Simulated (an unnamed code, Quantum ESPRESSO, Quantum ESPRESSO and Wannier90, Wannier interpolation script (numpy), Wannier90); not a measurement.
**Berry curvature and Hall response of 2H NiF2 monolayer**

Aim: the intrinsic anomalous Hall and Nernst conductivities of 2H NiF2 monolayer, and how far they are converged.

Calculated with Quantum ESPRESSO and Wannier90; PBE, plane waves, spinors with spin–orbit coupling; Wannier interpolation.

Report form: the programs' logs are mostly left out.

### Step 1. Set-up

The cell holds 3 atoms: 1 Ni and 2 F. Cell: a = 2.306 Å, b = 2.306 Å, c = 15.340 Å, α = 90.0°, β = 90.0°, γ = 120.0°. own sheet built from covalent radii, 13 A of vacuum; start for a relaxation. Vacuum lies along c.

 

### Step 2. Coarse relaxation

The built sheet is only a guess, so atoms and in-plane cell are relaxed first, cheaply: no spin–orbit coupling and a coarse mesh. The height of the cell is held.

input.yaml reads:

```yaml
crystal:
  lattice:
    - [2.30594, 0.0, 0.0]
    - [-1.15297, 1.997003, 0.0]
    - [0.0, 0.0, 15.34]
  atoms:
    - { symbol: Ni, position: [0.0, 0.0, 0.5], spin: 2.0 }
    - { symbol: F, position: [0.33333333, 0.66666667, 0.57641072] }
    - { symbol: F, position: [0.33333333, 0.66666667, 0.42358928] }
magnetization:
  spin_polarized: true
kpoints:
  mp_grid: { grid: [8, 8, 1] }
scf:
  occupations: { method: fermi_dirac, width: 0.05 }
  max_iter: 100
  lower_state_search: "off"
hamiltonian:
  xc: pbe
  pseudopotentials: { kind: paw, paw: { folder: soft_1 } }
relax:
  adjacent_minimum: "off"
  f_tol: 0.05
  max_steps: 40
  cell: { fix: [c, alpha, beta] }
```

The run is started by

```
> dft run input.yaml --threads 4 --pin off --max-ram 10240MiB --backend cpu --events-out ev --progress --plain --runs-dir out
```

Wall time 16 s (4 threads of Arm Neoverse V2, shared host); peak memory 0.4 GiB; 49 s of CPU time.

Relaxation path:

```tsv
step	energy less that of the first step (eV)	largest force component (eV/Å)	pressure (GPa)	volume (Å³)
1	0.0000	7.9590	50.30	70.64
2	-2.4009	4.2256	27.48	77.69
3	-3.7082	1.5812	11.93	85.08
4	-4.1499	0.3549	2.36	92.75
5	-4.1769	0.0583	-0.48	95.44
6	-4.1772	0.0210	-0.53	95.37
7*	-4.5228	0.0494	4.28	95.37
8	-4.7343	0.0374	1.64	103.76
9	-4.7676	0.0695	0.04	110.25
10	-4.7688	0.0015	-0.02	109.95
11*	-4.8126	0.0083	0.43	109.95
12	-4.8148	0.0046	0.13	111.44
13	-4.8146	0.0047	0.00	112.00
14*	-4.8166	0.0044	0.01	112.00
```

Relaxation steps marked * repeat the geometry before them on a plane-wave basis chosen anew for their cell, so energy and pressure can jump there.

The run keeps the 12 symmetry operations that it works with, so distortions that break them were not tested.

```tsv
cell as run	before	after	change
a (Å)	2.306	2.904	+25.9 %
b (Å)	2.306	2.904	+25.9 %
```

The atoms that moved most (Å, along periodic axes as changes of fractional coordinates times the final cell, across vacuum about the mean position):

```tsv
atom	dx	dy	dz	length
F3	0.000	0.000	-0.047	0.047
F2	0.000	0.000	0.047	0.047
```

The relaxed structure:

```cif
data_structure
_symmetry_space_group_name_H-M 'P 1'
_symmetry_Int_Tables_number 1
_cell_length_a 2.9036
_cell_length_b 2.9036
_cell_length_c 15.3400
_cell_angle_alpha 90.000
_cell_angle_beta 90.000
_cell_angle_gamma 120.000
_cell_volume 112.00
loop_
_atom_site_label
_atom_site_type_symbol
_atom_site_fract_x
_atom_site_fract_y
_atom_site_fract_z
_atom_site_occupancy
Ni1 Ni 0.00000 0.00000 0.50000 1
F2 F 0.33333 0.66667 0.57949 1
F3 F 0.33333 0.66667 0.42051 1
```

### Step 3. Relaxation

A finer mesh and a tighter force limit finish the relaxation; a new start also renews the basis for the changed cell.

input.yaml, the sections that differ from step 2:

```yaml
crystal:
  lattice:
    - [2.9035641183, 0.0, 0.0]
    - [-1.4517820591, 2.514560288, 0.0]
    - [0.0, 0.0, 15.34]
  atoms:
    - { symbol: Ni, position: [0.0, 0.0, 0.5], spin: 2.0 }
    - { symbol: F, position: [0.3333333333, 0.6666666667, 0.5794917028] }
    - { symbol: F, position: [0.3333333333, 0.6666666667, 0.4205082972] }
kpoints:
  mp_grid: { grid: [9, 9, 1] }
relax:
  adjacent_minimum: "off"
  f_tol: 0.01
  max_steps: 60
  cell: { fix: [c, alpha, beta] }
# magnetization, scf, hamiltonian: as in step 2
```

It took 3.2 s on 4 threads; peak memory 0.41 GiB.

Little changed from the start: no atom moved by 0.005 Å and no cell edge by 0.1 %.

The relaxations use PAW potentials, the runs below norm-conserving ones.

### Step 4. SCF on spinors

Without spin–orbit coupling the anomalous Hall conductivity of a collinear magnet vanishes, so the run uses two-component states. It also sets the energy scale for the windows of the Wannier step. With the coupling on, the direction of the moments lowers the symmetry and decides which components may be finite.

Starting order: parallel moments, majority spin along (0.00, 0.00, 1.00).

scf.in reads:

```
&control
  calculation = 'scf', prefix = 'w', outdir = './tmp', pseudo_dir = './pseudo'
/
&system
  ibrav = 0, nat = 3, ntyp = 2
  ecutwfc = 83
  occupations = 'smearing', smearing = 'fd', degauss = 0.003675
  nbnd = 39
  noncolin = .true., lspinorb = .true.
  starting_magnetization(1) = 0.167, angle1(1) = 0.0000, angle2(1) = 0.0000
/
&electrons
  conv_thr = 1e-09, mixing_beta = 0.1, mixing_mode = 'TF', electron_maxstep = 100
/
CELL_PARAMETERS angstrom
 2.90356412 -0.00000000 0.00000000
 -1.45178206 2.51456029 0.00000000
 0.00000000 0.00000000 15.34000000
ATOMIC_SPECIES
 Ni 1.0 Ni.upf
 F 1.0 F.upf
ATOMIC_POSITIONS crystal
 Ni 0.00000000 -0.00000000 0.50000000
 F 0.33333333 0.66666667 0.57949170
 F 0.33333333 0.66666667 0.42050830
K_POINTS automatic
 8 8 1 0 0 0
```

The run is started by

```
> OMP_NUM_THREADS=1 mpirun -n 4 pw.x -nk 4 -in scf.in > scf.out
```

Read from the output:

```
Fermi energy           : -3.120 eV
magnetization          : 0, 0, 1.99 μB
absolute magnetization : 2.05 μB
```

Spin moment in the sphere by atom:

```tsv
atom	x (μB)	y (μB)	z (μB)	size
Ni1	0.00	0.00	1.62	1.62
F2	0.00	0.00	0.16	0.16
F3	0.00	0.00	0.16	0.16
```

The run ends ferromagnetic, in the typed pattern.

### Step 5. Reference path

A path that lies mostly off the mesh serves as the test of the interpolation.

bands.in reads:

```
&control
  calculation = 'bands', prefix = 'w', outdir = './tmp', pseudo_dir = './pseudo', verbosity = 'low'
/
&system
  ibrav = 0, nat = 3, ntyp = 2
  ecutwfc = 83
  occupations = 'smearing', smearing = 'fd', degauss = 0.003675
  nbnd = 39
  noncolin = .true., lspinorb = .true.
  starting_magnetization(1) = 0.167, angle1(1) = 0.0000, angle2(1) = 0.0000
/
&electrons
  conv_thr = 1e-09, mixing_beta = 0.1, mixing_mode = 'TF', electron_maxstep = 100, diago_full_acc = .true.
/
CELL_PARAMETERS angstrom
 2.90356412 -0.00000000 0.00000000
 -1.45178206 2.51456029 0.00000000
 0.00000000 0.00000000 15.34000000
ATOMIC_SPECIES
 Ni 1.0 Ni.upf
 F 1.0 F.upf
ATOMIC_POSITIONS crystal
 Ni 0.00000000 -0.00000000 0.50000000
 F 0.33333333 0.66666667 0.57949170
 F 0.33333333 0.66666667 0.42050830
K_POINTS crystal_b
4
 0.00000000 0.00000000 0.00000000 10
 0.50000000 -0.00000000 0.00000000 10
 0.33333333 0.33333333 0.00000000 10
 0.00000000 0.00000000 0.00000000 10
```

The run is started by

```
> OMP_NUM_THREADS=1 mpirun -n 4 pw.x -nk 4 -in bands.in > bands.out
```

### Step 6. States on the Wannier mesh

This interface needs every point of a uniform mesh, without symmetry, and many empty states for the outer window.

nscf.in reads:

```
&control
  calculation = 'nscf', prefix = 'w', outdir = './tmp', pseudo_dir = './pseudo', verbosity = 'low'
/
&system
  ibrav = 0, nat = 3, ntyp = 2
  ecutwfc = 83
  occupations = 'smearing', smearing = 'fd', degauss = 0.003675
  nbnd = 102
  noncolin = .true., lspinorb = .true.
  starting_magnetization(1) = 0.167, angle1(1) = 0.0000, angle2(1) = 0.0000
  nosym = .true., noinv = .true.
/
&electrons
  conv_thr = 1e-09, mixing_beta = 0.1, mixing_mode = 'TF', electron_maxstep = 100, diago_full_acc = .true.
/
CELL_PARAMETERS angstrom
 2.90356412 -0.00000000 0.00000000
 -1.45178206 2.51456029 0.00000000
 0.00000000 0.00000000 15.34000000
ATOMIC_SPECIES
 Ni 1.0 Ni.upf
 F 1.0 F.upf
ATOMIC_POSITIONS crystal
 Ni 0.00000000 -0.00000000 0.50000000
 F 0.33333333 0.66666667 0.57949170
 F 0.33333333 0.66666667 0.42050830
K_POINTS crystal
25
 0.0000000000 0.0000000000 0.0000000000 0.04000000
 0.0000000000 0.2000000000 0.0000000000 0.04000000
 0.0000000000 0.4000000000 0.0000000000 0.04000000
 ... (the rest of the uniform mesh)
```

The run is started by

```
> OMP_NUM_THREADS=1 mpirun -n 4 pw.x -nk 4 -in nscf.in > nscf.out
```

### Step 7. The interface to Wannier90

Overlaps between neighbouring points give spreads and the position operator; the spin matrices serve the spin current.

pw2wan.in reads:

```
&inputpp
  outdir = './tmp', prefix = 'w', seedname = 'w'
  write_mmn = .true., write_amn = .true., write_spn = .true., spn_formatted = .true.
/
```

The run is started by

```
> OMP_NUM_THREADS=1 mpirun -n 4 pw2wannier90.x -in pw2wan.in > pw2wannier90.out
```

### Step 8. Wannier90

The subspace is chosen for smoothness across the zone with the frozen states kept; with no localisation steps the functions are the projections of the trial orbitals on that subspace.

w.win reads:

```
num_wann = 28
num_bands = 94
exclude_bands = 1-8
dis_win_max = 25.9
dis_froz_max = -0.62
dis_num_iter = 100
dis_conv_tol = 1e-7
dis_mix_ratio = 0.8
num_iter = 0
conv_tol = 1e-6
conv_window = 4
num_print_cycles = 50
guiding_centres = true
spinors = true
spn_formatted = true
write_u_matrices = true
begin projections
f=0.000000,-0.000000,0.500000:s;d
f=0.333333,0.666667,0.579492:s;p
f=0.333333,0.666667,0.420508:s;p
end projections
begin unit_cell_cart
ang
 2.90356412 -0.00000000 0.00000000
 -1.45178206 2.51456029 0.00000000
 0.00000000 0.00000000 15.34000000
end unit_cell_cart
begin atoms_frac
Ni 0.00000000 -0.00000000 0.50000000
F 0.33333333 0.66666667 0.57949170
F 0.33333333 0.66666667 0.42050830
end atoms_frac
mp_grid = 5 5 1
begin kpoints
 0.0000000000 0.0000000000 0.0000000000
 0.0000000000 0.2000000000 0.0000000000
 0.0000000000 0.4000000000 0.0000000000
 ... (the rest of the uniform mesh)
end kpoints
```

The run is started by

```
> OMP_NUM_THREADS=1 mpirun -n 4 wannier90.x w > wannier90.out
```

Hardware: 4 MPI ranks.

This step gave:

| Item | Value |
| --- | --- |
| gauge-invariant spread | 12.25 Å² |
| diagonal spread | 0.003435 Å² |
| off-diagonal spread | 3.753 Å² |
| total spread | 16.00 Å² |

### Step 9. Check of the interpolation

Before any sum the model is held against the path.

w.win reads:

```
(the same file with)
geninterp = true
```

The run is started by

```
> OMP_NUM_THREADS=1 postw90.x w > geninterp.out
```

Wannier model against the run's bands. The electronic bands at the labelled points (eV, zero at the Fermi level; # counts the bands kept):

```tsv
point	#16	#17	#18	#19	#20	#21	#22	#23
Γ	-1.40	-1.27	-0.33	-0.19	0.05	0.14	2.37	3.82
halfway	-1.54	-1.40	-0.41	-0.25	0.07	0.39	5.92	6.39
M	-1.65	-1.57	-0.62	-0.27	0.29	0.62	8.35	8.84
halfway	-1.60	-1.42	-0.94	0.01	0.22	0.71	8.61	9.11
K	-1.39	-1.29	-1.28	0.14	0.21	0.76	8.96	9.42
halfway	-1.55	-1.47	-0.53	-0.16	0.03	0.52	6.55	7.00
Γ	-1.40	-1.27	-0.33	-0.19	0.05	0.14	2.37	3.82
```

The same for DFT:

```tsv
point	#16	#17	#18	#19	#20	#21	#22	#23
Γ	-1.40	-1.27	-0.33	-0.19	0.05	0.14	2.37	2.60
M	-1.66	-1.57	-0.62	-0.27	0.29	0.62	7.15	7.37
K	-1.39	-1.29	-1.28	0.14	0.22	0.76	7.88	8.11
Γ	-1.40	-1.27	-0.33	-0.19	0.05	0.14	2.37	2.60
```

Read from the output:

```
miss along the path near the Fermi energy, r.m.s.  : 0.0016 eV
miss along the path near the Fermi energy, largest : 0.0051 eV
```

### Step 10. Hall conductivity by postw90

postw90 sums the same curvature point by point at zero temperature, here on a coarse mesh as a check of size and sign.

w.win reads:

```
(the same file with)
berry = true
berry_task = ahc
berry_kmesh = 60 60 1
berry_curv_adpt_kmesh = 3
berry_curv_adpt_kmesh_thresh = 50
fermi_energy_min = -4.1198
fermi_energy_max = -2.1198
fermi_energy_step = 0.1
```

The run is started by

```
> OMP_NUM_THREADS=1 mpirun -n 4 postw90.x w > ahc.out
```

Hardware: 4 MPI ranks.

T = 0 K, mesh [60, 60, 1]. Anomalous Hall conductivity, xy against shift of the Fermi energy, zero at the Fermi energy typed for the model:

```tsv
shift of the Fermi energy (eV)	anomalous Hall conductivity, xy (e²/h)
-1.000	-0.156
-0.900	-0.092
-0.800	-0.054
-0.700	-0.027
-0.600	-0.013
-0.500	-0.049
-0.400	-0.271
-0.300	-0.412
-0.200	0.029
-0.100	0.057
0.000	0.034
0.100	0.902
0.200	0.47
0.300	0.182
0.400	0.065
0.500	0.011
0.600	-0.007
0.700	0.01
0.800	0
0.900	0
1.000	0
```

The scan is centred on the Fermi energy typed for the model. At zero temperature and on this coarse mesh it is a rough check: at zero shift it gives 0.034 against 0.057 from the script's dense sum, whose Fermi energy is moved by +24 meV.

### Step 11. Berry-phase sums

The Berry curvature peaks sharply where spin–orbit coupling splits states near the Fermi energy, so the sum is repeated on finer meshes, and a temperature smooths the occupation step.

A script takes Wannier90's subspace and gauge as they are, with no iterations of its own, and reads the exact spin matrices. Pairs of states closer than 0.02 eV are damped in the spin and orbital sums (the key broadening serves the optics alone). Meshes are rounded to multiples of the Wannier mesh, and the results are averaged over the point group, which imposes its zeros and equalities. The cell holds 15.3 Å along the normal, vacuum included. Logs give S/cm of that cell; tables and results give the sheet's conductance, and components with a current or field along the normal have no meaning. The axis is that of the majority spin, which the programs print as a positive magnetization.

berry.in reads:

```
seed = w
model = wannier90
reduce_mesh = true
fermi_energy = -3.11979
temperature = 100
threads = 4
electrons = 24
moments = 0.000 0.000 1.619  0.000 -0.000 0.163  -0.000 0.000 0.163
meshes = 65 65 1  140 140 1  210 210 1
outer_window = -26.87 25.9
frozen_window = -26.87 -0.62
broadening = 0.1
plane = -0.5 -0.5 -0.0  1 0 0  0 1 0
plane_points = 61
node_window = 0.2
node_mesh = 14
```

The run is started by

```
> python berry.py berry.in
```

Run time: 8.3 s. Hardware: 4 threads; peak memory 0.2 GiB; 25 s of CPU time.

Counting electrons on the dense mesh moves the Fermi energy by +24 meV from the typed one; the mesh and smearing of the self-consistent run and the miss of the model all enter. All sums of the script use the moved value.

The model follows the run's bands within 1.5 eV of the Fermi energy to 1.6 meV r.m.s. and 5.1 meV at worst, inside the 50 and 400 meV that were set as limits.

On the meshes from coarse to fine the Hall conductance at 100 K reads 0.057, 0.057 and 0.057 e²/h. The value is small.

On the meshes from coarse to fine the spin Hall component z:xy at 100 K reads 0.018, 0.018 and 0.018 (hbar/e) e²/h. The value is small.

T = 100 K, mesh [210, 210, 1]. The anomalous Hall conductivity, xy by shift of the Fermi energy, zero at the neutral filling:

```tsv
shift of the Fermi energy (eV)	anomalous Hall conductivity, xy (e²/h)
-1.50	-0.367
-1.40	0.006
-1.30	-0.105
-1.20	-0.306
-1.10	-0.238
-1.00	-0.135
-0.90	-0.082
-0.80	-0.047
-0.65	-0.016
-0.55	-0.034
-0.45	-0.169
-0.35	-0.892
-0.25	-0.025
-0.15	0.057
-0.05	0.048
0.00	0.057
0.05	0.761
0.15	0.627
0.25	0.257
0.35	0.09
0.45	0.025
0.55	-0.006
0.65	0.015
0.80	0
0.90	0
1.00	0
1.10	0
1.20	0
1.30	0
1.40	0
1.50	0
```

Bands and moments of 0 K. The anomalous Nernst conductivity, xy by T:

```tsv
T (K)	anomalous Nernst conductivity, xy (nA/K)
50	-0.086
100	-0.42
150	-0.822
200	-1.13
300	-1.46
400	-1.55
500	-1.54
```

T = 100 K, mesh [210, 210, 1]. The spin Hall conductivity, z:xy by shift of the Fermi energy, zero at the neutral filling:

shift of the Fermi energy (eV), spin Hall conductivity, z:xy ((hbar/e) e²/h) and a bar from the least value:
```
    -1.50      0.037 ################
    -1.40     -0.034 ##############
    -1.35     -0.017 ##############
    -1.25     -0.101 ###########
    -1.20     -0.137 ##########
    -1.10     -0.116 ###########
    -1.00     -0.065 #############
    -0.95     -0.051 #############
    -0.85     -0.031 ##############
    -0.75     -0.017 ##############
    -0.70     -0.013 ##############
    -0.60     -0.012 ##############
    -0.55     -0.021 ##############
    -0.45     -0.089 ############
    -0.35     -0.425 
    -0.30     -0.106 ###########
    -0.20      0.012 ###############
    -0.10      0.015 ###############
    -0.05      0.012 ###############
     0.00      0.018 ###############
     0.05      0.359 ###########################
     0.10      0.438 ##############################
     0.20      0.185 #####################
     0.30      0.070 #################
     0.35      0.044 ################
     0.45      0.012 ###############
     0.55     -0.005 ###############
     0.60      0.000 ###############
     0.70      0.000 ###############
     0.75     -0.001 ###############
     0.85     -0.001 ###############
     0.95     -0.001 ###############
     1.00     -0.001 ###############
     1.10     -0.001 ###############
     1.20     -0.001 ###############
     1.25     -0.001 ###############
     1.35     -0.001 ###############
     1.40     -0.001 ###############
     1.50     -0.001 ###############
```

The orbital current is built from atom-centred L of all projected shells; its size, and at times its sign, hang on that choice and on the model.

T = 100 K, mesh [210, 210, 1]. The orbital Hall conductivity, z:xy by shift of the Fermi energy, zero at the neutral filling:

```tsv
shift of the Fermi energy (eV)	orbital Hall conductivity, z:xy ((hbar/e) e²/h)
-1.50	0.108
-1.40	-0.254
-1.30	-0.282
-1.20	-0.111
-1.10	-0.013
-1.00	0.07
-0.90	0.087
-0.80	0.074
-0.65	0.001
-0.55	-0.118
-0.45	-0.137
-0.35	0.453
-0.25	-0.037
-0.15	-0.052
-0.05	-0.061
0.00	0.184
0.05	1.11
0.15	1.75
0.25	1.90
0.35	1.78
0.45	1.34
0.55	0.782
0.65	0.021
0.80	-0.065
0.90	-0.065
1.00	-0.065
1.10	-0.065
1.20	-0.065
1.30	-0.065
1.40	-0.065
1.50	-0.065
```

Sign(Ω) log10(1 + |Ω|/Å²), Ω along z of the filled states over k along [1.0, 0.0, 0.0] and k along [0.0, 1.0, 0.0].

Ten even steps from '0' (-0.257) to '9' (0.302), each cell a mean:
```
433211111112234556777666777665
554322111112234556775555556766
665433222222234556775555555577
766544332222334456776555665557
776655433333334456677655565557
877665544333344455677765555556
877766654444444456667777655557
777767997444444469986677777777
776666999614444328997666677777
666655578601444411687555666666
555555445424444443244445555555
333344444444444444444444444333
222233333344444444444433333322
222222223334444422444433322222
111111112233344312244433322111
100000111223344468875443322111
000000001122334469997444322111
100000000112234456897554432211
110000000112234456666665543221
211000000112234456667766654332
221100000112234556677777665543
332111000112234556777887776654
```
Columns: k along [1.0, 0.0, 0.0] from -0.5 to 0.5; rows upwards: k along [0.0, 1.0, 0.0] from -0.5 to 0.5.

### Step 12. Results

```
state                                                     : ferromagnetic
anomalous Hall conductivity at 100 K, σ_xy                : 0.057 e²/h
anomalous Nernst conductivity at 100 K, α_xy              : -0.42 nA/K
spin Hall conductivity z:xy (spin:current,field) at 100 K : 0.018 (hbar/e) e²/h
Wannier functions                                         : 28, miss along the path 1.6 meV r.m.s. near the Fermi energy
```

In words: At 100 K the intrinsic Hall conductivity of the sheet is 0.057 e²/h. The spin Hall conductivity z:xy is 0.018 (hbar/e) e²/h. A shift of the Fermi energy by ±0.1 eV moves the largest component between 0.048 and 0.918 e²/h, so doping, disorder or another functional can change it much. The curvature on the map reaches about 2.2 Å². In the results only the spin Hall component with the spin along the moments is given; where spin–orbit splittings are small, it also hangs on the damping of close pairs (0.02 eV here). Only the intrinsic part is computed; wherever there are carriers, scattering adds side-jump and skew parts of either sign. The typed magnetic state was kept; it was not shown to be the lowest, and a real sample may order otherwise. Without a Hubbard U, semilocal functionals describe the d shells of such compounds poorly.

[Logs and program files are shortened in this print: banners, set-up blocks, solver, clock and traceback lines can be left out without a mark of their own.]

[Logs are printed without paths, hosts, clocks, repeated set-up lines and the standing remarks that a program may print on its own settings, such as how far it seeks lower states.]

[Hosts, paths, dates, database ids (printed as entryN), source tags and the programs' standing remarks are cut or masked in the printed files.]

[Where a cell is said to come from a database of computed structures, the database is the Materials Project.]

[Lattice constants of own cells that a recipe calls measured were typed without a cited source.]

[This study's Quantum ESPRESSO runs used version 7.5.]
